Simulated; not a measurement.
# Is the response still linear at 0.25 V/Å? 2H-MoS2 bilayer, 2H (AA')

The dipole of a slab grows in proportion to a weak field along its normal. Does the weak-field slope carry to a strong field?

**Method.** Plane waves with PAW datasets (the program's set soft_2), PBE-D3(BJ); atoms held at their relaxed places, 18 Å of vacuum, dipole correction, cell area 8.60 Å², 18×18 k-points, smearing 0.02585 eV. Without field the slab has a gap of 1.21 eV.

```tsv
run	field (V/Å)	dipole (e·Å)
run 1	−0.03	−0.01471
run 2	0.00	0.00000
run 3	0.03	0.01471
run 4	0.25	?
```

Q: Estimate the withheld value from the rows shown.

A least-squares line through the 3 rows shown has slope 0.490333 and intercept 0.000000; no row lies more than 0.00001 e·Å off it. A perfect conductor with that slope would be 180.95 × 0.49033 / 8.60 = 10.32 Å thick. At 0.25 it gives 0.490333 × 0.25 + 0.000000 = 0.12258 e·Å, beyond the rows fitted. Rounding and scatter of the rows alone allow about ±0.00004 e·Å there.

The run itself gives 0.12265 e·Å: a miss of +0.00007 e·Å. That is under 1 % of the induced dipole, so the response is still linear.

Caveats: Ions are held, so this is the electronic response. Of the series that stay linear within 1 %, this collection keeps about one in seven, and it keeps all that bend.

Wall times in the study that this comes from, which may hold more runs than are used here (MoS2, 6 atoms, cutoff 420 eV), all on 4 threads of Arm Neoverse V2, shared host:

| run | level | k-mesh | runs | wall time |
| --- | --- | --- | --- | --- |
| cell relaxation | PBE-D3(BJ) | 12×12×1 | 1 | 35 s |
| SCF, bands and DOS | PBE-D3(BJ) | 18×18×1 | 2 | 21 to 23 s each |
| SCF and bands | PBE-D3(BJ) | 18×18×1 | 4 | 14 to 15 s each |
| relaxation of atoms | PBE-D3(BJ) | 12×12×1 | 2 | 12 s each |
| SCF and bands | PBE, spin-orbit | 12×12×1 | 2 | 56 to 60 s each |

[Logs are printed without paths, hosts, clocks, repeated set-up lines and the standing remarks that a program may print on its own settings, such as how far it seeks lower states.]
